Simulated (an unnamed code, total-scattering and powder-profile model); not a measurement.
# Cell from a noisy scan: NaHI2

Simulated profile: kinematic lines, pseudo-Voigt shape with a Gaussian part from the instrument and a Lorentzian part 0.9λ/(D cos θ) + 4ε tan θ from the sample; no absorption or asymmetry.

Set-up: Cu Kα1+Kα2 X-rays, λ = 1.5406 Å (Kα1); 5° to 40° in steps of 0.013°; instrument width H² = U tan²θ + V tan θ + W with U = 0.0191, V = -0.00246, W = 0.00696 deg²; strongest peak 3000 counts, Poisson noise, background 2 % of it at low angle. The phase is pure NaHI2. The structure is made up (other elements in a known structure type) and was relaxed with DFT (PBE) in that symmetry; it need not be stable. Peaks picked from the smoothed scan:

```tsv
2θ (°)	height	FWHM (°)
16.007	6.3	0.165
20.762	100.0	0.256
23.137	22.9	0.165
24.555	44.7	0.174
27.043	49.1	0.175
29.038	36.6	0.150
29.445	60.1	0.187
32.370	58.0	0.188
33.794	2.8	0.155
34.331	33.0	0.196
36.853	10.9	0.211
37.862	8.1	0.218
38.719	4.5	0.191
```

Picked widths are read at half the prominence, so those of peaks with close neighbours or at the end of the range are artefacts. Each line has a Kα2 partner, which isn't picked apart here.

Q: What cell do the peaks give, and how far can it be trusted?

On monoclinic axes (1/d² = h²a*² + k²b*² + l²c*² + 2hl a*c* cos β*) the peaks free of neighbours at other d are 16.007° = 110, 23.137° = 1 1 -1, 24.555° = 200, 27.043° = 2 0 -1, 29.038° = 111, 29.445° = 021, 32.370° = 220, 33.794° = 130, 34.331° = 2 2 -1, 36.853° = 201, 37.862° = 1 3 -1. Least squares on the picked positions gives a = 7.5903 Å, b = 8.5441 Å, c = 4.5030 Å, β = 107.29°, r.m.s. 0.0073° in 2θ. The other picked peaks are weak, overlap or lie at the end of the range, and are left out of the fit. Where Kα1 and Kα2 aren't resolved the maximum lies above the Kα1 position, which biases the cell low.

The simulation used a = 7.5925 Å, b = 8.5501 Å, c = 4.5055 Å, β = 107.30° in C2, with crystallites of 100 nm and microstrain 0.0002; 15 lines above 0.2 % of the strongest lie in the range and 13 maxima were picked. The fitted edges miss the true ones by up to 0.0059 Å.

All indices obey h+k=2n, so the lattice is C-centred (C). The space group sets no further condition on zones or rows. Absences alone leave C2, Cm and C2/m; intensities must choose among them.

Run time: 89 s on 4 threads of Arm Neoverse N1, shared host (unnamed code, cell relaxation, PBE, NaHI2, 4 atoms, k-mesh 5×5×6, cutoff 420 eV).

[Logs are printed without paths, hosts, clocks, repeated set-up lines and the standing remarks that a program may print on its own settings, such as how far it seeks lower states.]

[A formula made up here can match a known compound.]
